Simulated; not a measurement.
# Electron scattering at the Σ9 (221) boundary in fcc Au with vacancy (substitutional)

How much does the Σ9 (221) boundary in fcc Au with vacancy (substitutional) reflect electrons?

Method: plane-wave DFT, PBE, PAW files; relaxation of a bicrystal slab with its lowest layers held; PAW set soft_1, in the first sound run; inputs show where later runs differ.

### 1. Set-up

The cell holds 27 atoms: 27 Au. Cell: a = 2.884 Å, b = 8.651 Å, c = 30.032 Å, α = 90.0°, β = 90.0°, γ = 90.0°. It derives from Au. built on the (2 2 1) plane; 2 overlapping atoms removed and the grains opened by 0 Å. Vacuum lies along c.

### 2. Relaxing the bicrystal

The boundary is built by mirroring the lower grain in the boundary plane and removing any atoms that overlap; then the vacancy is put in at the boundary. A thin bicrystal slab is relaxed first, with the lowest layers held and the upper grain free to shift and open.

input.yaml reads:

```yaml
crystal:
  lattice:
    - [2.8837582304, 0.0, 0.0]
    - [0.0, 8.6512746911, 0.0]
    - [0.0, 0.0, 30.0318333324]
  atoms:
    - { symbol: Au, position: [0.0, 0.6666666667, 0.1664900023] }
    - { symbol: Au, position: [0.5, 0.9444444445, 0.1891229307] }
    - { symbol: Au, position: [0.0, 0.2222222223, 0.2117558591] }
    - { symbol: Au, position: [0.5, 0.5, 0.2343887875] }
    - { symbol: Au, position: [0.0, 0.7777777778, 0.2570217158] }
    - { symbol: Au, position: [0.5, 0.0555555556, 0.2796546442] }
    - { symbol: Au, position: [0.0, 0.3333333334, 0.3022875726] }
    - { symbol: Au, position: [0.5, 0.6111111111, 0.324920501] }
    - { symbol: Au, position: [0.0, 0.8888888889, 0.3475534294] }
    - { symbol: Au, position: [0.5, 0.1666666667, 0.3701863578] }
    - { symbol: Au, position: [0.0, 0.4444444445, 0.3928192862] }
    - { symbol: Au, position: [0.5, 0.7222222222, 0.4154522146] }
    - { symbol: Au, position: [0.0, 0.4444444445, 0.4833509998] }
    - { symbol: Au, position: [0.5, 0.1666666667, 0.5059839282] }
    - { symbol: Au, position: [0.0, 0.8888888889, 0.5286168566] }
    - { symbol: Au, position: [0.5, 0.6111111111, 0.5512497849] }
    - { symbol: Au, position: [0.0, 0.3333333334, 0.5738827133] }
    - { symbol: Au, position: [0.5, 0.0555555556, 0.5965156417] }
    - { symbol: Au, position: [0.0, 0.7777777778, 0.6191485701] }
    - { symbol: Au, position: [0.5, 0.5, 0.6417814985] }
    - { symbol: Au, position: [0.0, 0.2222222223, 0.6644144269] }
    - { symbol: Au, position: [0.5, 0.9444444445, 0.6870473553] }
    - { symbol: Au, position: [0.0, 0.6666666667, 0.7096802837] }
    - { symbol: Au, position: [0.5, 0.3888888889, 0.7323132121] }
    - { symbol: Au, position: [1.0, 0.1111111112, 0.7549461405] }
    - { symbol: Au, position: [0.5, 0.8333333334, 0.7775790689] }
    - { symbol: Au, position: [0.0, 0.5555555556, 0.8002119973] }
kpoints:
  mp_grid: { grid: [8, 3, 1] }
hamiltonian:
  xc: pbe
  pseudopotentials: { kind: paw, paw: { folder: soft_1 } }
scf:
  occupations: { method: fermi_dirac, width: 0.1 }
relax:
  f_tol: 0.03
  max_steps: 80
  constraints: [{ sites: [0, 1, 2, 3, 4] }]
```

Run with:

```console
> dft run input.yaml --threads 4 --pin off --max-ram 15360MiB --backend cpu --events-out ev --progress --plain --runs-dir out
```

Numbers of over 12 decimals in the logs are rounded to 6 here.

The program printed:

```text
Engine: dft, aarch64-unknown-linux-gnu
Pseudopotentials: kind: paw
Pseudopotential: Au, paw, valence charge 19, recommended cutoff 420 eV (normal), soft_1/Au.paw
Functional definition: PBE
  parameter kappa = 0.804
  parameter beta = 0.066725
  exchange = pbe_x(kappa = kappa, mu = beta*pi^2/3)
  correlation = pbe_c(beta = beta)
Crystal: 27 atoms, lattice volume = 749.240 Å³
Basis set: ecut = 420 eV, 14629 PW (Γ), exchange–correlation on 40×120×432 points (8 copies of the dense FFT grid, shifted against one another)
Bands: 308, of which v1, the nominal top of the filled ones, is band 257 counted from 1 (256 counted from 0)
Symmetry: 2 space group operations
Space group: Pm (ITA 6), of the structure as read, at distance tolerance 9.1e-5 Å
k-points: 10 of 24 (time reversal used)
Non-local potential: Au, projectors of the file, l = 0: 3, l = 1: 2, l = 2: 2, l = 3: 1
PAW form: soft (Blöchl's): semilocal exchange-correlation on the pseudo side does not see the compensation charge
PAW one-centre angular grid: Au, 590 points (default); XC on 64 Gauss nodes
Initial density: superposition of atomic densities (neutral atoms: chi_scale 0, normalization atom)
Initial wavefunctions: pseudopotential atomic-orbital guess
Functional: x = pbe(κ = 0.804, μ = 0.219515), c = pbe(β = 0.066725)
SCF iter   1: F=—  HF=-355084.874178 eV  |F-HF|=—  |Δ(HF+E_count)|=         —  Δρ=5.27e-2  dr2=2.64e1  ethr=3.10e-3  ⟨swp⟩=6.0  Hψ=11541  notcnv=0  defer=113
preconditioner: auto → LDOS  [metal: Δε(μ)=0.023 eV  Ē_g=8.905 eV  σ=0.100 eV  W_gap=0.06  n_scr=208 (ndim 8)  ℏωp=23.4 eV  f_vac=0.334  D(μ)=10.26/eV (n_scr^D=50)  β→1.0]
SCF iter   2: F=—  HF=-355084.655216 eV  |F-HF|=—  |Δ(HF+E_count)|=   2.19e-1  Δρ=5.39e-2  dr2=2.09e1  ethr=3.10e-3  ⟨swp⟩=3.0  Hψ=6291  notcnv=0  defer=318
SCF iter   3: F=—  HF=-355078.224824 eV  |F-HF|=—  |Δ(HF+E_count)|=    6.43e0  Δρ=5.18e-3  dr2=2.58e-1  ethr=3.10e-3  ⟨swp⟩=2.7  Hψ=5758  notcnv=0  defer=328
SCF iter   4: F=—  HF=-355078.168967 eV  |F-HF|=—  |Δ(HF+E_count)|=   5.59e-2  Δρ=1.33e-3  dr2=3.58e-2  ethr=5.02e-5  ⟨swp⟩=3.3  Hψ=6098  notcnv=0  defer=322
SCF iter   5: F=—  HF=-355078.163669 eV  |F-HF|=—  |Δ(HF+E_count)|=   5.30e-3  Δρ=5.24e-4  dr2=1.48e-3  ethr=6.98e-6  ⟨swp⟩=2.0  Hψ=4244  notcnv=0  defer=322
SCF iter   6: F=—  HF=-355078.164700 eV  |F-HF|=—  |Δ(HF+E_count)|=   1.03e-3  Δρ=1.07e-4  dr2=1.51e-4  ethr=2.89e-7  ⟨swp⟩=2.4  Hψ=4784  notcnv=0  defer=322
SCF iter   7: F=-355078.164689 eV  HF=-355078.164694 eV  |F-HF|=4.95e-6  |Δ(HF+E_count)|=   5.38e-6  Δρ=2.81e-5  dr2=1.19e-5  ethr=4.39e-9  ⟨swp⟩=3.0  Hψ=11828  notcnv=0
SCF 1 converged in 7 iterations: F = -355078.164689 eV  dr2 = 1.19e-5
  greatest PAW one-centre occupation: 1.000 electrons in one spin orbital (limit 2), on the Au atom at site 12 (counted from 0), in its partial waves of l = 0
relax step   1: F+E_penalty+E_count = -355078.16468923 eV  Δ(F+E_penalty+E_count) = +0.000e0 eV  max|allowed force component| = 6.964e-1 eV/Å  Δτ_max = 0.0000 Å  (7 SCF iters, dr2 threshold 2.25e-5 eV, accepted)
Initial density: handed on by an earlier stage of this run
Initial wavefunctions: those handed on with the density
iter 1 solved again at ethr=7.72e-5 eV; its pass at ethr=3.10e-3 eV (dr2=3.96e-1 eV) is discarded
SCF iter   1: F=—  HF=-355078.861235 eV  |F-HF|=—  |Δ(HF+E_count)|=         —  Δρ=6.75e-3  dr2=3.71e-1  ethr=7.72e-5  ⟨swp⟩=2.0  Hψ=12042  notcnv=0  defer=324
preconditioner: auto → LDOS  [metal: Δε(μ)=0.014 eV  Ē_g=9.263 eV  σ=0.100 eV  W_gap=0.03  n_scr=208 (ndim 8)  ℏωp=23.4 eV  f_vac=0.320  D(μ)=11.28/eV (n_scr^D=58)  β→1.0]
SCF iter   2: F=—  HF=-355078.874056 eV  |F-HF|=—  |Δ(HF+E_count)|=   1.28e-2  Δρ=4.45e-3  dr2=4.41e-1  ethr=7.24e-5  ⟨swp⟩=2.3  Hψ=5076  notcnv=0  defer=324
SCF iter   3: F=—  HF=-355078.780311 eV  |F-HF|=—  |Δ(HF+E_count)|=   9.37e-2  Δρ=8.66e-4  dr2=7.47e-3  ethr=7.24e-5  ⟨swp⟩=2.0  Hψ=4773  notcnv=0  defer=324
SCF iter   4: F=—  HF=-355078.779294 eV  |F-HF|=—  |Δ(HF+E_count)|=   1.02e-3  Δρ=2.97e-4  dr2=1.77e-3  ethr=1.46e-6  ⟨swp⟩=2.5  Hψ=5352  notcnv=0  defer=327
SCF iter   5: F=—  HF=-355078.778984 eV  |F-HF|=—  |Δ(HF+E_count)|=   3.10e-4  Δρ=1.02e-4  dr2=2.11e-4  ethr=3.44e-7  ⟨swp⟩=2.0  Hψ=4239  notcnv=0  defer=327
SCF iter   6: F=-355078.778933 eV  HF=-355078.778951 eV  |F-HF|=1.82e-5  |Δ(HF+E_count)|=   3.31e-5  Δρ=2.50e-5  dr2=2.23e-5  ethr=5.91e-9  ⟨swp⟩=3.1  Hψ=11410  notcnv=0
SCF 2 converged in 6 iterations: F = -355078.778933 eV  dr2 = 2.23e-5
  greatest PAW one-centre occupation: 1.000 electrons in one spin orbital (limit 2), on the Au atom at site 8 (counted from 0), in its partial waves of l = 0
relax step   2: F+E_penalty+E_count = -355078.77893283 eV  Δ(F+E_penalty+E_count) = -6.142e-1 eV  max|allowed force component| = 4.742e-1 eV/Å  Δτ_max = 0.1949 Å  (6 SCF iters, dr2 threshold 3.03e-5 eV, accepted)
SCF iter   1: F=—  HF=-355079.165578 eV  |F-HF|=—  |Δ(HF+E_count)|=         —  Δρ=6.02e-3  dr2=3.60e-1  ethr=5.51e-4  ⟨swp⟩=6.3  Hψ=7936  notcnv=0  defer=320
preconditioner: auto → LDOS  [metal: Δε(μ)=0.014 eV  Ē_g=9.206 eV  σ=0.100 eV  W_gap=0.04  n_scr=208 (ndim 8)  ℏωp=23.4 eV  f_vac=0.315  D(μ)=10.63/eV (n_scr^D=54)  β→1.0]
SCF iter   2: F=—  HF=-355079.169743 eV  |F-HF|=—  |Δ(HF+E_count)|=   4.16e-3  Δρ=4.14e-3  dr2=3.39e-1  ethr=7.01e-5  ⟨swp⟩=2.2  Hψ=5761  notcnv=0  defer=327
SCF iter   3: F=—  HF=-355079.095308 eV  |F-HF|=—  |Δ(HF+E_count)|=   7.44e-2  Δρ=7.94e-4  dr2=6.24e-3  ethr=6.60e-5  ⟨swp⟩=2.0  Hψ=4747  notcnv=0  defer=327
SCF iter   4: F=—  HF=-355079.093825 eV  |F-HF|=—  |Δ(HF+E_count)|=   1.48e-3  Δρ=2.68e-4  dr2=1.38e-3  ethr=1.22e-6  ⟨swp⟩=3.0  Hψ=6014  notcnv=0  defer=326
SCF iter   5: F=—  HF=-355079.093608 eV  |F-HF|=—  |Δ(HF+E_count)|=   2.17e-4  Δρ=1.01e-4  dr2=1.87e-4  ethr=2.69e-7  ⟨swp⟩=2.2  Hψ=4246  notcnv=0  defer=326
SCF iter   6: F=-355079.093568 eV  HF=-355079.093578 eV  |F-HF|=1.00e-5  |Δ(HF+E_count)|=   2.97e-5  Δρ=2.55e-5  dr2=1.35e-5  ethr=2.74e-9  ⟨swp⟩=3.5  Hψ=11510  notcnv=0
SCF 3 converged in 6 iterations: F = -355079.093568 eV  dr2 = 1.35e-5
  greatest PAW one-centre occupation: 1.000 electrons in one spin orbital (limit 2), on the Au atom at site 23 (counted from 0), in its partial waves of l = 0
relax step   3: F+E_penalty+E_count = -355079.09356829 eV  Δ(F+E_penalty+E_count) = -3.146e-1 eV  max|allowed force component| = 3.641e-1 eV/Å  Δτ_max = 0.1949 Å  (6 SCF iters, dr2 threshold 1.41e-5 eV, accepted)
[...]
relax step   4: F+E_penalty+E_count = -355079.30975297 eV  Δ(F+E_penalty+E_count) = -2.162e-1 eV  max|allowed force component| = 1.805e-1 eV/Å  Δτ_max = 0.1946 Å  (6 SCF iters, dr2 threshold 6.15e-5 eV, accepted)
[...]
relax step   5: F+E_penalty+E_count = -355079.42365825 eV  Δ(F+E_penalty+E_count) = -1.139e-1 eV  max|allowed force component| = 9.241e-2 eV/Å  Δτ_max = 0.2000 Å  (6 SCF iters, dr2 threshold 8.00e-6 eV, accepted)
[...]
relax step   6: F+E_penalty+E_count = -355079.44215176 eV  Δ(F+E_penalty+E_count) = -1.849e-2 eV  max|allowed force component| = 1.755e-2 eV/Å  Δτ_max = 0.1045 Å  (6 SCF iters, dr2 threshold 2.10e-6 eV, accepted)
[...]
relax step   7: F+E_penalty+E_count = -355079.44215273 eV  Δ(F+E_penalty+E_count) = -9.681e-7 eV  max|allowed force component| = 1.765e-2 eV/Å  Δτ_max = 0.0000 Å  (3 SCF iters, accepted)
[...]
relax step   8: F+E_penalty+E_count = -355079.44425555 eV  Δ(F+E_penalty+E_count) = -2.103e-3 eV  max|allowed force component| = 1.417e-2 eV/Å  Δτ_max = 0.0563 Å  (7 SCF iters, accepted)
[...]
relax step   9: F+E_penalty+E_count = -355079.44601592 eV  Δ(F+E_penalty+E_count) = -1.760e-3 eV  max|allowed force component| = 2.395e-2 eV/Å  Δτ_max = 0.0876 Å  (7 SCF iters, accepted)
SCF iter   1: F=—  HF=-355079.559795 eV  |F-HF|=—  |Δ(HF+E_count)|=         —  Δρ=7.35e-3  dr2=3.42e-1  ethr=7.77e-4  ⟨swp⟩=6.5  Hψ=7971  notcnv=0  defer=312
preconditioner: auto → LDOS  [metal: Δε(μ)=0.032 eV  Ē_g=9.195 eV  σ=0.100 eV  W_gap=0.08  n_scr=208 (ndim 8)  ℏωp=23.4 eV  f_vac=0.314  D(μ)=10.41/eV (n_scr^D=54)  β→1.0]
SCF iter   2: F=—  HF=-355079.503146 eV  |F-HF|=—  |Δ(HF+E_count)|=   5.66e-2  Δρ=3.94e-3  dr2=1.39e-1  ethr=6.67e-5  ⟨swp⟩=2.5  Hψ=6010  notcnv=0  defer=340
SCF iter   3: F=—  HF=-355079.449870 eV  |F-HF|=—  |Δ(HF+E_count)|=   5.33e-2  Δρ=6.18e-4  dr2=4.44e-3  ethr=2.71e-5  ⟨swp⟩=2.4  Hψ=5153  notcnv=0  defer=340
SCF iter   4: F=—  HF=-355079.448713 eV  |F-HF|=—  |Δ(HF+E_count)|=   1.16e-3  Δρ=2.09e-4  dr2=7.69e-4  ethr=8.66e-7  ⟨swp⟩=3.0  Hψ=5916  notcnv=0  defer=340
SCF iter   5: F=—  HF=-355079.448548 eV  |F-HF|=—  |Δ(HF+E_count)|=   1.65e-4  Δρ=4.91e-5  dr2=3.42e-5  ethr=1.50e-7  ⟨swp⟩=2.0  Hψ=4422  notcnv=0  defer=340
SCF iter   6: F=—  HF=-355079.448589 eV  |F-HF|=—  |Δ(HF+E_count)|=   4.09e-5  Δρ=1.48e-5  dr2=3.66e-6  ethr=6.66e-9  ⟨swp⟩=2.2  Hψ=4496  notcnv=0  defer=337
SCF iter   7: F=—  HF=-355079.448589 eV  |F-HF|=—  |Δ(HF+E_count)|=   5.87e-8  Δρ=5.38e-6  dr2=2.69e-7  ethr=7.14e-10  ⟨swp⟩=2.4  Hψ=4461  notcnv=0  defer=337
SCF iter   8: F=-355079.448589 eV  HF=-355079.448589 eV  |F-HF|=1.57e-8  |Δ(HF+E_count)|=   1.11e-7  Δρ=1.46e-6  dr2=3.11e-8  ethr=1.95e-11  ⟨swp⟩=5.0  Hψ=10872  notcnv=0
SCF 10 converged in 8 iterations: F = -355079.448589 eV  dr2 = 3.11e-8
relax step  10: F+E_penalty+E_count = -355079.44858898 eV  Δ(F+E_penalty+E_count) = -2.573e-3 eV  max|allowed force component| = 2.715e-2 eV/Å  Δτ_max = 0.1959 Å  (8 SCF iters, accepted)
SCF converged after 8 iterations
Free energy (F): -355079.448589 eV
Harris-Foulkes:  -355079.448589 eV  (|F-HF|=1.57e-8)
Internal energy: -355079.122304 eV  (E = F + TS)
E sigma→0 (E₀):  -355079.285446 eV
Entropy (-TS):   -0.326285 eV (-12.085 meV/atom)
Fermi energy:    10.556404 eV
--- Per-component energies (eV) ---
  E_band       = -10575.664251
  E_kinetic    = 15585.243405
  E_local      = -575805.972080  (includes V_loc(G=0)·N_el)
  E_nonlocal   = 2648.061687
  E_hartree    = 282369.340305
  E_xc         = -5797.422631
  E_vxc        = -7037.439537  (∫ρ·V_xc dr)
  E_paw        = -262756.516117  (= ΣΔE_a)
  E_vpaw       = -10704.202155  (= ΣTr[D̂ρ^β])
  E_aug_tail   = 0.044671  (compensation charges beyond the density's cutoff)
  E_ewald      = 188678.098456
  E_smearing   = -0.326285  (= −TS)
  E_closure    = -0.000000  (closes the sum)
  Σ components = -355079.448589   (vs F -355079.448589, Δ=0.00e0)
--- Forces (eV/Å), atoms counted from 1 ---
  atom   1  Au     0.00000000     0.12747436    -0.06200470
  atom   2  Au     0.00000000     0.47169645    -0.14530643
  atom   3  Au    -0.00000000    -0.36213779    -0.00869917
  atom   4  Au    -0.00000000    -0.50038847    -0.25542323
  atom   5  Au     0.00000000     0.29630328     0.40908149
  atom   6  Au     0.00000000     0.00071849    -0.00371062
  atom   7  Au    -0.00000000    -0.00416510    -0.00254573
  atom   8  Au    -0.00000000     0.01040583    -0.00196143
  atom   9  Au     0.00000000    -0.00543153    -0.00787071
  atom  10  Au    -0.00000000    -0.01243827     0.00630500
  atom  11  Au    -0.00000000    -0.00668113     0.02179659
  atom  12  Au    -0.00000000    -0.00519609    -0.01554423
  atom  13  Au    -0.00000000     0.00755303     0.00926242
  atom  14  Au     0.00000000     0.00095554     0.01566613
  atom  15  Au     0.00000000     0.01219135     0.01239915
  atom  16  Au    -0.00000000    -0.02714630    -0.01526888
  atom  17  Au    -0.00000000     0.00234041    -0.01342731
  atom  18  Au     0.00000000     0.00452558     0.00642303
  atom  19  Au    -0.00000000     0.00490039     0.01306350
  atom  20  Au    -0.00000000    -0.01132979    -0.00285430
  atom  21  Au     0.00000000    -0.01011021     0.00402513
  atom  22  Au    -0.00000000     0.00545528    -0.00078379
  atom  23  Au     0.00000000     0.00846540     0.00455574
  atom  24  Au    -0.00000000    -0.01313009     0.01577935
  atom  25  Au    -0.00000000    -0.00275753    -0.00053552
  atom  26  Au     0.00000000     0.00861351     0.00008922
  atom  27  Au     0.00000000    -0.00062773     0.01749199
  max |Σ_I F_I| component: 5.89e-5 eV/Å
--- Relaxed structure (10 steps of the walk, 10 accepted, 0 SCFs on fresh bases) ---
  F+E_penalty+E_count = -355079.44858898 eV   max|allowed force component| = 2.715e-2 eV/Å
  atoms:
    - { symbol: Au, position: [0.0, 0.666667, 0.1664900023] }
    - { symbol: Au, position: [0.5, 0.944444, 0.189123] }
    - { symbol: Au, position: [0.0, 0.222222, 0.211756] }
    - { symbol: Au, position: [0.5, 0.500000, 0.2343887875] }
    - { symbol: Au, position: [0.0, 0.777778, 0.257022] }
    - { symbol: Au, position: [0.5, 0.034721, 0.296067] }
    - { symbol: Au, position: [-2.886972199702933e-18, 0.324665, 0.303478] }
    - { symbol: Au, position: [0.5, 0.630590, 0.326937] }
    - { symbol: Au, position: [-1.851365724525667e-18, 0.883330, 0.372194] }
    - { symbol: Au, position: [0.5, 0.161872, 0.388451] }
    - { symbol: Au, position: [9.482139782289824e-19, 0.447291, 0.389287] }
    - { symbol: Au, position: [0.5, 0.699749, 0.436953] }
    - { symbol: Au, position: [-1.653956690779199e-18, 0.439479, 0.479764] }
    - { symbol: Au, position: [0.5, 0.152151, 0.483632] }
    - { symbol: Au, position: [-4.769609598138545e-18, 0.874569, 0.503905] }
    - { symbol: Au, position: [0.5, 0.615647, 0.545365] }
    - { symbol: Au, position: [-7.379282673353973e-18, 0.311178, 0.564752] }
    - { symbol: Au, position: [0.5, 0.025449, 0.578511] }
    - { symbol: Au, position: [-4.22994018666039e-18, 0.765078, 0.615296] }
    - { symbol: Au, position: [0.5, 0.469238, 0.635659] }
    - { symbol: Au, position: [-1.2968976320325365e-17, 0.183284, 0.655107] }
    - { symbol: Au, position: [0.5, 0.916118, 0.686353] }
    - { symbol: Au, position: [-1.2785801534614543e-17, 0.628279, 0.704800] }
    - { symbol: Au, position: [0.5, 0.331540, 0.731292] }
    - { symbol: Au, position: [1.0, 0.066913, 0.760860] }
    - { symbol: Au, position: [0.5, 0.798224, 0.783310] }
    - { symbol: Au, position: [-1.188903061245598e-17, 0.519860, 0.793977] }
```

The job ended after 20 min (4 threads of Arm Neoverse N1, shared host; peak memory 4.6 GiB).

The steps of the relaxation:

```csv
step,energy less that of the first step (eV),largest force component (eV/Å)
1,0.0000,0.6964
2,-0.6142,0.4742
3,-0.9289,0.3641
4,-1.1451,0.1805
5,-1.2590,0.0924
6,-1.2775,0.0176
7,-1.2775,0.0176
8,-1.2796,0.0142
9,-1.2813,0.0240
10,-1.2839,0.0271
```

The run keeps the 2 symmetry operations that it works with, so distortions that break them were not tested.

The atoms that moved most (Å):

```csv
atom,dx,dy,dz,length
Au15,0.000,-0.124,-0.742,0.752
Au9,0.000,-0.048,0.740,0.742
Au14,0.000,-0.126,-0.671,0.683
Au12,0.000,-0.194,0.646,0.674
Au18,0.000,-0.260,-0.541,0.600
Au10,0.000,-0.041,0.549,0.550
Au6,0.000,-0.180,0.493,0.525
Au24,0.000,-0.496,-0.031,0.497
```

Numbers from this step:

```
free energy             : -355079.4486 eV
energy at zero smearing : -355079.2854 eV
Fermi energy            : 10.56 eV
```

The largest force component on a free atom ends at 0.027 eV/Å, under the tolerance of 0.03, after 10 steps.

(Part 1 of 2 ends here.)

[Logs are printed without paths, hosts, clocks, repeated set-up lines and the standing remarks that a program may print on its own settings, such as how far it seeks lower states.]

[Hosts, paths, dates, database ids (printed as entryN), source tags and the programs' standing remarks are cut or masked in the printed files.]
